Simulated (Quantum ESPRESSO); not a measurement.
# NaMgF3 (Neighborite): zone-centre phonons, part 2 of 4

Which modes does NaMgF3 (Neighborite) have at the zone centre?

Quantum ESPRESSO 7.5; DFT LDA, scalar-relativistic, plane waves, GBRV ultrasoft pseudopotentials.

So far. Step 2 (A first look): A gap of 5.9 eV opens on this mesh, so the crystal is taken as an insulator; the start stands at -2.7 GPa. Step 4 (Self-consistent run for the response): The cell stands at 0.023 GPa, close enough for phonons.

The database entry behind the starting cell lists a temperature of 1273 K, so it need not match the best structure at ambient conditions.

## 5. Linear response at Γ

At q = 0 one unit cell holds all displacements; symmetry groups them into irreducible representations that are solved one by one. The response to a field gives ε∞ and the Born charges, which polar modes need.

ph.in

```
phonons
 &inputph
    prefix='x',
    outdir='./tmp',
    fildyn='g.dyn',
    tr2_ph=1.0d-18,
    epsil=.true.,
 /
0.000000000000 0.000000000000 0.000000000000
```

Started as:

```
$ OMP_NUM_THREADS=1 mpirun -n 4 ph.x -nk 4 -in ph.in > ph.out
```

Output:

```text
[banners, grids, parts of the stress and lines that vanish by symmetry left out]
[banner, memory and clock lines left out]
Program PHONON v.7.5

     ./tmp/x.save/

     IMPORTANT: XC functional enforced from input :
     Exchange-correlation= PZ
                           (   1   1   0   0   0   0   0)
     Any further DFT definition will be discarded
     Please, verify this is what you really want

     G-vector sticks info

     Reading collected, re-writing distributed wavefunctions in ./tmp/

     Number and degeneracy of irreps per q-point
       N         xq(1)         xq(2)         xq(3)   N irreps
       1   0.000000000   0.000000000   0.000000000       5
        3   3   3   3   3

     Calculation of q =    0.0000000   0.0000000   0.0000000

     phonons

     bravais-lattice index     =            0
     lattice parameter (alat)  =       7.2432  a.u.
     unit-cell volume          =     380.0044 (a.u.)^3
     number of atoms/cell      =            5
     number of atomic types    =            3
     kinetic-energy cut-off    =      55.0000  Ry
     charge density cut-off    =     440.0000  Ry
     convergence threshold     =      1.0E-18
     beta                      =       0.7000
     number of iterations used =            4
     Exchange-correlation= PZ
                           (   1   1   0   0   0   0   0)

     celldm(1)=    7.24318  celldm(2)=    0.00000  celldm(3)=    0.00000
     celldm(4)=    0.00000  celldm(5)=    0.00000  celldm(6)=    0.00000

     crystal axes: (cart. coord. in units of alat)
               a(1) = (  1.0000  0.0000  0.0000 )
               a(2) = (  0.0000  1.0000  0.0000 )
               a(3) = (  0.0000  0.0000  1.0000 )

     reciprocal axes: (cart. coord. in units 2 pi/alat)
               b(1) = (  1.0000  0.0000  0.0000 )
               b(2) = (  0.0000  1.0000  0.0000 )
               b(3) = (  0.0000  0.0000  1.0000 )

     Atoms inside the unit cell:

     Cartesian axes

     site n.  atom      mass           positions (alat units)
        1  Na     22.9898   tau(    1) = (    0.00000    0.00000    0.00000  )
        2  Mg     24.3050   tau(    2) = (    0.50000    0.50000    0.50000  )
        3  F      18.9984   tau(    3) = (    0.50000    0.50000    0.00000  )
        4  F      18.9984   tau(    4) = (    0.00000    0.50000    0.50000  )
        5  F      18.9984   tau(    5) = (    0.50000    0.00000    0.50000  )

     Computing dynamical matrix for
                    q = (   0.0000000   0.0000000   0.0000000 )

     49 Sym.Ops. (with q -> -q+G )

     G cutoff =  584.7255  (  59085 G-vectors)     FFT grid: ( 50, 50, 50)
     G cutoff =  292.3627  (  20863 G-vectors)  smooth grid: ( 36, 36, 36)
     number of k points=    35
                       cart. coord. in units 2pi/alat
        k(    1) = (   0.0000000   0.0000000   0.0000000), wk =   0.0039062
        k(    2) = (   0.0000000   0.0000000   0.1250000), wk =   0.0234375
        k(    3) = (   0.0000000   0.0000000   0.2500000), wk =   0.0234375
        [... further k-points left out ...]

     PseudoPot. # 1 for Na read from file:
     ./pseudo/Na.upf
     Pseudo is Ultrasoft, Zval =  9.0

     PseudoPot. # 2 for Mg read from file:
     ./pseudo/Mg.upf
     Pseudo is Ultrasoft, Zval = 10.0

     PseudoPot. # 3 for F  read from file:
     ./pseudo/F.upf
     Pseudo is Ultrasoft, Zval =  7.0

     Mode symmetry, O_h (m-3m)  point group:

     Electric field:
     Dielectric constant
     Born effective charges as d Force / d E

     Atomic displacements:
     There are    5 irreducible representations

     Representation     1      3 modes -  To be done

     Representation     2      3 modes -  To be done

     Representation     3      3 modes -  To be done

     Representation     4      3 modes -  To be done

     Representation     5      3 modes -  To be done

     Alpha used in Ewald sum =   2.8000

     Electric Fields Calculation

      iter #   1   av.it.:   6.4
      thresh= 1.000E-02 alpha_mix =  0.700 |ddv_scf|^2 =  6.123E-09

      [... iterations left out ...]
      iter #   7   av.it.:  13.6
      thresh= 1.459E-10 alpha_mix =  0.700 |ddv_scf|^2 =  5.858E-20

     End of electric fields calculation

          Dielectric constant in cartesian axis

          (       1.983000424       0.000000000       0.000000000 )
          (       0.000000000       1.983000424       0.000000000 )
          (       0.000000000       0.000000000       1.983000424 )

          Effective charges (d Force / dE) in cartesian axis without acoustic sum rule applied (asr)

           atom    1  Na    Mean Z*:        1.13866
      Ex  (        1.13866        0.00000        0.00000 )
      Ey  (        0.00000        1.13866        0.00000 )
      Ez  (        0.00000        0.00000        1.13866 )
           atom    2  Mg    Mean Z*:        1.89558
      Ex  (        1.89558        0.00000        0.00000 )
      Ey  (        0.00000        1.89558        0.00000 )
      Ez  (        0.00000        0.00000        1.89558 )
           atom    3  F     Mean Z*:       -1.00874
      Ex  (       -0.88767        0.00000        0.00000 )
      Ey  (        0.00000       -0.88767        0.00000 )
      Ez  (        0.00000        0.00000       -1.25086 )
           atom    4  F     Mean Z*:       -1.00874
      Ex  (       -1.25086        0.00000        0.00000 )
      Ey  (        0.00000       -0.88767        0.00000 )
      Ez  (        0.00000        0.00000       -0.88767 )
           atom    5  F     Mean Z*:       -1.00874
      Ex  (       -0.88767        0.00000        0.00000 )
      Ey  (        0.00000       -1.25086        0.00000 )
      Ez  (        0.00000        0.00000       -0.88767 )

          Effective charges Sum: Mean:        0.00804
              0.00804        0.00000        0.00000
              0.00000        0.00804        0.00000
              0.00000        0.00000        0.00804

          Effective charges (d Force / dE) in cartesian axis with asr applied:
           atom    1  Na    Mean Z*:        1.13705
      E*x (        1.13705        0.00000        0.00000 )
      E*y (        0.00000        1.13705        0.00000 )
      E*z (        0.00000        0.00000        1.13705 )
           atom    2  Mg    Mean Z*:        1.89398
      E*x (        1.89398        0.00000        0.00000 )
      E*y (        0.00000        1.89398        0.00000 )
      E*z (        0.00000        0.00000        1.89398 )
           atom    3  F     Mean Z*:       -1.01034
      E*x (       -0.88928        0.00000        0.00000 )
      E*y (        0.00000       -0.88928        0.00000 )
      E*z (        0.00000        0.00000       -1.25247 )
           atom    4  F     Mean Z*:       -1.01034
      E*x (       -1.25247        0.00000        0.00000 )
      E*y (        0.00000       -0.88928        0.00000 )
      E*z (        0.00000        0.00000       -0.88928 )
           atom    5  F     Mean Z*:       -1.01034
      E*x (       -0.88928        0.00000        0.00000 )
      E*y (        0.00000       -1.25247        0.00000 )
      E*z (        0.00000        0.00000       -0.88928 )

     Representation #   1 modes #   1   2   3

     Self-consistent Calculation

      iter #   1   av.it.:   6.5
      thresh= 1.000E-02 alpha_mix =  0.700 |ddv_scf|^2 =  3.161E-07

      [... iterations left out ...]
      iter #   7   av.it.:  14.1
      thresh= 2.462E-10 alpha_mix =  0.700 |ddv_scf|^2 =  2.083E-19

     End of self-consistent calculation

     Convergence has been achieved

     Representation #   2 modes #   4   5   6

     Self-consistent Calculation

      iter #   1   av.it.:   6.5
      thresh= 1.000E-02 alpha_mix =  0.700 |ddv_scf|^2 =  1.011E-06

      [... iterations left out ...]
      iter #   8   av.it.:  14.0
      thresh= 1.307E-10 alpha_mix =  0.700 |ddv_scf|^2 =  1.359E-20

     End of self-consistent calculation

     Convergence has been achieved

     Representation #   3 modes #   7   8   9

     Self-consistent Calculation

      iter #   1   av.it.:   6.3
      thresh= 1.000E-02 alpha_mix =  0.700 |ddv_scf|^2 =  6.057E-07

      [... iterations left out ...]
      iter #   8   av.it.:  13.8
      thresh= 1.392E-10 alpha_mix =  0.700 |ddv_scf|^2 =  8.439E-21

     End of self-consistent calculation

     Convergence has been achieved

     Representation #   4 modes #  10  11  12

     Self-consistent Calculation

      iter #   1   av.it.:   6.6
      thresh= 1.000E-02 alpha_mix =  0.700 |ddv_scf|^2 =  6.727E-07

      [... iterations left out ...]
      iter #   7   av.it.:  13.9
      thresh= 3.035E-10 alpha_mix =  0.700 |ddv_scf|^2 =  2.387E-19

     End of self-consistent calculation

     Convergence has been achieved

     Representation #   5 modes #  13  14  15

     Self-consistent Calculation

      iter #   1   av.it.:   6.0
      thresh= 1.000E-02 alpha_mix =  0.700 |ddv_scf|^2 =  2.622E-07

      [... iterations left out ...]
      iter #   6   av.it.:  13.7
      thresh= 3.718E-10 alpha_mix =  0.700 |ddv_scf|^2 =  9.290E-20

     End of self-consistent calculation

     Convergence has been achieved

     Number of q in the star =    1
     List of q in the star:
          1   0.000000000   0.000000000   0.000000000

          Dielectric constant in cartesian axis

          (       1.983000424       0.000000000       0.000000000 )
          (       0.000000000       1.983000424       0.000000000 )
          (       0.000000000       0.000000000       1.983000424 )

          Effective charges (d Force / dE) in cartesian axis without acoustic sum rule applied (asr)

           atom    1  Na    Mean Z*:        1.13866
      Ex  (        1.13866        0.00000        0.00000 )
      Ey  (        0.00000        1.13866        0.00000 )
      Ez  (        0.00000        0.00000        1.13866 )
           atom    2  Mg    Mean Z*:        1.89558
      Ex  (        1.89558        0.00000        0.00000 )
      Ey  (        0.00000        1.89558        0.00000 )
      Ez  (        0.00000        0.00000        1.89558 )
           atom    3  F     Mean Z*:       -1.00874
      Ex  (       -0.88767        0.00000        0.00000 )
      Ey  (        0.00000       -0.88767        0.00000 )
      Ez  (        0.00000        0.00000       -1.25086 )
           atom    4  F     Mean Z*:       -1.00874
      Ex  (       -1.25086        0.00000        0.00000 )
      Ey  (        0.00000       -0.88767        0.00000 )
      Ez  (        0.00000        0.00000       -0.88767 )
           atom    5  F     Mean Z*:       -1.00874
      Ex  (       -0.88767        0.00000        0.00000 )
      Ey  (        0.00000       -1.25086        0.00000 )
      Ez  (        0.00000        0.00000       -0.88767 )

          Effective charges Sum: Mean:        0.00804
              0.00804        0.00000        0.00000
              0.00000        0.00804        0.00000
              0.00000        0.00000        0.00804

          Effective charges (d Force / dE) in cartesian axis with asr applied:
           atom    1  Na    Mean Z*:        1.13705
      E*x (        1.13705        0.00000        0.00000 )
      E*y (        0.00000        1.13705        0.00000 )
      E*z (        0.00000        0.00000        1.13705 )
           atom    2  Mg    Mean Z*:        1.89398
      E*x (        1.89398        0.00000        0.00000 )
      E*y (        0.00000        1.89398        0.00000 )
      E*z (        0.00000        0.00000        1.89398 )
           atom    3  F     Mean Z*:       -1.01034
      E*x (       -0.88928        0.00000        0.00000 )
      E*y (        0.00000       -0.88928        0.00000 )
      E*z (        0.00000        0.00000       -1.25247 )
           atom    4  F     Mean Z*:       -1.01034
      E*x (       -1.25247        0.00000        0.00000 )
      E*y (        0.00000       -0.88928        0.00000 )
      E*z (        0.00000        0.00000       -0.88928 )
           atom    5  F     Mean Z*:       -1.01034
      E*x (       -0.88928        0.00000        0.00000 )
      E*y (        0.00000       -1.25247        0.00000 )
      E*z (        0.00000        0.00000       -0.88928 )

     Diagonalizing the dynamical matrix

     q = (    0.000000000   0.000000000   0.000000000 )

 **************************************************************************
     freq (    1) =      -1.753158 [THz] =     -58.479043 [cm-1]
     freq (    2) =      -1.753158 [THz] =     -58.479043 [cm-1]
     freq (    3) =      -1.753158 [THz] =     -58.479043 [cm-1]
     freq (    4) =      -0.446696 [THz] =     -14.900187 [cm-1]
     freq (    5) =      -0.446696 [THz] =     -14.900187 [cm-1]
     freq (    6) =      -0.446696 [THz] =     -14.900187 [cm-1]
     freq (    7) =       3.736964 [THz] =     124.651699 [cm-1]
     freq (    8) =       3.736964 [THz] =     124.651699 [cm-1]
     freq (    9) =       3.736964 [THz] =     124.651699 [cm-1]
     freq (   10) =       8.597456 [THz] =     286.780248 [cm-1]
     freq (   11) =       8.597456 [THz] =     286.780248 [cm-1]
     freq (   12) =       8.597456 [THz] =     286.780248 [cm-1]
     freq (   13) =      17.727791 [THz] =     591.335463 [cm-1]
     freq (   14) =      17.727791 [THz] =     591.335463 [cm-1]
     freq (   15) =      17.727791 [THz] =     591.335463 [cm-1]
 **************************************************************************

     Mode symmetry, O_h (m-3m)  point group:

     freq (   1-   3) =        -58.5  [cm-1]   --> T_1u G_15  G_4- I
     freq (   4-   6) =        -14.9  [cm-1]   --> T_1u G_15  G_4- I
     freq (   7-   9) =        124.7  [cm-1]   --> T_2u G_25  G_5-
     freq (  10-  12) =        286.8  [cm-1]   --> T_1u G_15  G_4- I
     freq (  13-  15) =        591.3  [cm-1]   --> T_1u G_15  G_4- I
```

Elapsed: 5.5 min, on 4 MPI ranks of Intel Xeon Platinum 8375C at 2.90GHz (Ice Lake), shared host; 22 min of CPU time.

Read from the output:

```yaml
miss_of_the_charge_sum_rule: 0.008040 e
largest_acoustic_frequency_at_the_zone_centre_before_the_sum_rule: -14.9 cm⁻¹
highest_optical_zone_centre_mode_no_lo_to_term: 591.3 cm⁻¹
lowest_optical_zone_centre_mode: -58.48 cm⁻¹
mean_high_frequency_dielectric_constant: 1.983
largest_born_charge_in_size_third_of_the_trace: 1.896 e
```

Born charge (rows field, columns displacement), before the sum rule (e), principal values of the symmetric part by kind of site:

```csv
atom,atoms with these values,low,middle,high,mean
Na1,1,1.14,1.14,1.14,1.14
Mg2,1,1.90,1.90,1.90,1.90
F3,3,-1.25,-0.89,-0.89,-1.01
```

In full for Na1:

```
1.14 0.00 0.00
0.00 1.14 0.00
0.00 0.00 1.14
```

High-frequency dielectric tensor:

```
1.98 0.00 0.00
0.00 1.98 0.00
0.00 0.00 1.98
```

The acoustic modes at Γ come out as far as 14.9 cm⁻¹ from zero, where they should vanish, a sizeable error of basis and grid; the Born charges miss their sum rule by 0.0080 e, which is good. The lowest optical mode is imaginary, 58i cm⁻¹, an instability at this level and on this k mesh.

## 6. Zone-centre analysis

A rigid shift of the crystal must cost nothing, but grids and finite bases break this; the acoustic sum rule is imposed before the matrix is diagonalised again. With Born charges the intensities follow; a static dielectric tensor has no meaning with imaginary modes.

dynmat.in

```
 &input
    fildyn='g.dyn',
    asr='simple',
    fileig='dynmat.eig',
    lperm=.true.,
 /
```

Started as:

```
$ dynmat.x -in dynmat.in > dynmat.out
```

Output:

```text
[banner, memory and clock lines left out]
Program DYNMAT v.7.5

     Reading Dynamical Matrix from file g.dyn
     ...Force constants read
     ...epsilon and Z* read
     A direction for q was not specified:TO-LO splitting will be absent

     Polarizability (A^3 units)
     multiply by 0.753201 for Clausius-Mossotti correction
         4.404898    0.000000    0.000000
         0.000000    4.404898    0.000000
         0.000000    0.000000    4.404898

     IR activities are in (D/A)^2/amu units

# mode   [cm-1]    [THz]      IR
    1    -56.71   -1.7002    2.8061
    2    -56.71   -1.7002    2.8061
    3    -56.71   -1.7002    2.8061
    4     -0.00   -0.0000    0.0000
    5     -0.00   -0.0000    0.0000
    6      0.00    0.0000    0.0000
    7    125.74    3.7695    0.0000
    8    125.74    3.7695    0.0000
    9    125.74    3.7695    0.0000
   10    287.18    8.6094    1.5890
   11    287.18    8.6094    1.5890
   12    287.18    8.6094    1.5890
   13    591.50   17.7328    4.1331
   14    591.50   17.7328    4.1331
   15    591.50   17.7328    4.1331

Electronic dielectric permittivity tensor (relative, adimensional)
         1.983000    0.000000    0.000000
         0.000000    1.983000    0.000000
         0.000000    0.000000    1.983000

 ... with zone-center polar mode contributions
         3.160190    0.000000   -0.000000
         0.000000    3.160190   -0.000000
        -0.000000   -0.000000    3.160190

[end of the log left out, with the tail of the file of modes that dynmat.x writes under the same name]
```

Wall time 0.57 s (1 thread).

Read from the output:

| Property | Result |
| --- | --- |
| highest optical zone-centre mode (no LO-TO term) | 591.5 cm⁻¹ |
| lowest optical zone-centre mode | -56.71 cm⁻¹ |

Unit eigenvectors of the mass-weighted matrix after the sum rule; no LO-TO term. The modes at Γ (shares of kinetic energy by element, %) (negative means imaginary):

| mode | frequency (cm⁻¹) | Na % | Mg % | F % |
| --- | --- | --- | --- | --- |
| 1 | -56.7 | 73 | 1 | 26 |
| 2 | -56.7 | 73 | 1 | 26 |
| 3 | -56.7 | 73 | 1 | 26 |
| 4 | 0.0 | 22 | 23 | 55 |
| 5 | 0.0 | 22 | 23 | 55 |
| 6 | 0.0 | 22 | 23 | 55 |
| 7 | 125.7 | 0 | 0 | 100 |
| 8 | 125.7 | 0 | 0 | 100 |
| 9 | 125.7 | 0 | 0 | 100 |
| 10 | 287.2 | 5 | 42 | 53 |
| 11 | 287.2 | 5 | 42 | 53 |
| 12 | 287.2 | 5 | 42 | 53 |
| 13 | 591.5 | 0 | 34 | 66 |
| 14 | 591.5 | 0 | 34 | 66 |
| 15 | 591.5 | 0 | 34 | 66 |

Displacements in mode 1 (-56.7 cm⁻¹), the largest set to 1:
```
Na1 -0.02 -0.06  1.00
Mg2  0.00  0.01 -0.11
F3   0.01  0.03 -0.18
F4   0.00  0.03 -0.45
F5   0.01  0.01 -0.45
```

Displacements in mode 7 (125.7 cm⁻¹), the largest set to 1:
```
Na1  0.00  0.00  0.00
Mg2  0.00  0.00  0.00
F3   0.01  0.00  0.00
F4   0.00  0.00  1.00
F5  -0.01  0.00 -1.00
```

Degenerate modes summed, no LO-TO term; imaginary modes left out. Lines of the infrared spectrum (strongest = 100):

```csv
position (cm⁻¹),lines merged,"IR intensity, relative"
126,3,0.0
287,3,38
592,3,100
```

The rule also moves an optical mode by 1.8 cm⁻¹.

## 7. Modes along a direction of q (1 0 0)

A longitudinal polar mode sets up a macroscopic field that stiffens it; the term hangs on the direction from which q goes to zero.

dynmat.in

```
 &input
    fildyn='g.dyn',
    asr='simple',
    fileig='dynmat.eig',
    q(1)=1.0,
    q(2)=0.0,
    q(3)=0.0,
 /
```

Started as:

```
$ dynmat.x -in dynmat.in > dynmat.out
```

Output:

```text
[banner, memory and clock lines left out]
Program DYNMAT v.7.5

     Reading Dynamical Matrix from file g.dyn
     ...Force constants read
     ...epsilon and Z* read

     Polarizability (A^3 units)
     multiply by 0.753201 for Clausius-Mossotti correction
         4.404898    0.000000    0.000000
         0.000000    4.404898    0.000000
         0.000000    0.000000    4.404898

     IR activities are in (D/A)^2/amu units

# mode   [cm-1]    [THz]      IR
    1    -56.71   -1.7002    2.8061
    2    -56.71   -1.7002    2.8061
    3     -0.00   -0.0000    0.0000
    4     -0.00   -0.0000    0.0000
    5     -0.00   -0.0000    0.0000
    6    125.74    3.7695    0.0000
    7    125.74    3.7695    0.0000
    8    125.74    3.7695    0.0000
    9    163.54    4.9027    0.7454
   10    287.18    8.6094    1.5890
   11    287.18    8.6094    1.5890
   12    341.38   10.2344    1.6710
   13    591.50   17.7328    4.1331
   14    591.50   17.7328    4.1331
   15    669.88   20.0824    6.1118

[end of the log left out, with the tail of the file of modes that dynmat.x writes under the same name]
```

Elapsed: 0.57 s, on 1 thread.

Numbers from this step:

* highest mode moved by the LO-TO term: 669.9 cm⁻¹

Zone-centre frequencies as printed; negative means imaginary. Modes:

```csv
mode,frequency (cm⁻¹)
1,-56.71
2,-56.71
3,0
4,0
5,0
6,125.7
7,125.7
8,125.7
9,163.5
10,287.2
11,287.2
12,341.4
13,591.5
14,591.5
15,669.9
```

The field moves 3 modes; the highest of them now lies at 670 cm⁻¹, where the highest that moved away lay at 592.

(Part 2 of 4 ends here.)

[Host names and launcher messages were left out of these logs when they were recorded.]

[Logs are printed without paths, hosts, clocks, repeated set-up lines and the standing remarks that a program may print on its own settings, such as how far it seeks lower states.]

[Hosts, paths, dates, database ids (printed as entryN), source tags and the programs' standing remarks are cut or masked in the printed files.]
